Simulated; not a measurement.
System: armchair BAs nanoribbon (N = 4, H edges).

The structure is that after relaxation.

The cell holds 12 atoms: 4 B, 4 As and 4 H. Its edges and angles: a = 14.690 Å, b = 7.000 Å, c = 6.126 Å, α = 90.0°, β = 90.0°, γ = 90.0°. Vacuum lies along a and b. The structure's axis is c.

```xyz
12
Lattice="14.6900 0.0000 0.0000 0.0000 7.0000 0.0000 0.0000 0.0000 6.1260" Properties=species:S:1:pos:R:3
B     4.8447    3.5000    0.0451
B     8.1683    3.5000    0.0427
As    4.9313    3.5000    1.9704
As    8.1914    3.5000    2.0557
H    10.9232    3.5000    2.5933
H     3.5973    3.5000    2.6642
B     6.5220    3.5000    3.1057
B     9.8456    3.5000    3.1081
As    6.4989    3.5000    5.1187
As    9.7590    3.5000    5.0334
H     3.7671    3.5000    5.6563
H    11.0930    3.5000    5.7272
```

Computed with an electronic-structure code: DFT PBE, plane waves, PAW; relaxation at a fixed period. Settings: stretch 1.04, cutoff 420 eV, 1×1×10 k-mesh, smearing width 0.05 eV, PAW set soft 2. Values taken over the cell's volume include its vacuum.

**Question.** Give the electronic bands at this level of theory.

The 76 valence electrons fill 38 bands exactly, which allows a gap. On this path the gap is direct, 1.49 eV, with the valence top at Γ and the conduction bottom at Γ.

Electronic bands along the path, in eV, zero at the Fermi level:

```tsv
point	band 35	band 36	band 37	band 38	band 39	band 40	band 41	band 42
Γ	-2.86	-2.41	-1.09	-0.75	0.74	0.85	2.78	2.98
halfway	-3.07	-2.26	-1.84	-1.11	1.15	1.73	2.53	2.61
Z	-2.86	-2.86	-1.73	-1.73	1.80	1.80	2.30	2.30
```

Cost of the run (relaxation of atoms and bands, PBE, BAsH, 12 atoms, k-mesh 1×1×10, cutoff 420 eV): 54 s of wall time on 4 threads of Arm Neoverse V1, shared host.

[Logs are printed without paths, hosts, clocks, repeated set-up lines and the standing remarks that a program may print on its own settings, such as how far it seeks lower states.]

[Hosts, paths, dates, database ids (printed as entryN), source tags and the programs' standing remarks are cut or masked in the printed files.]
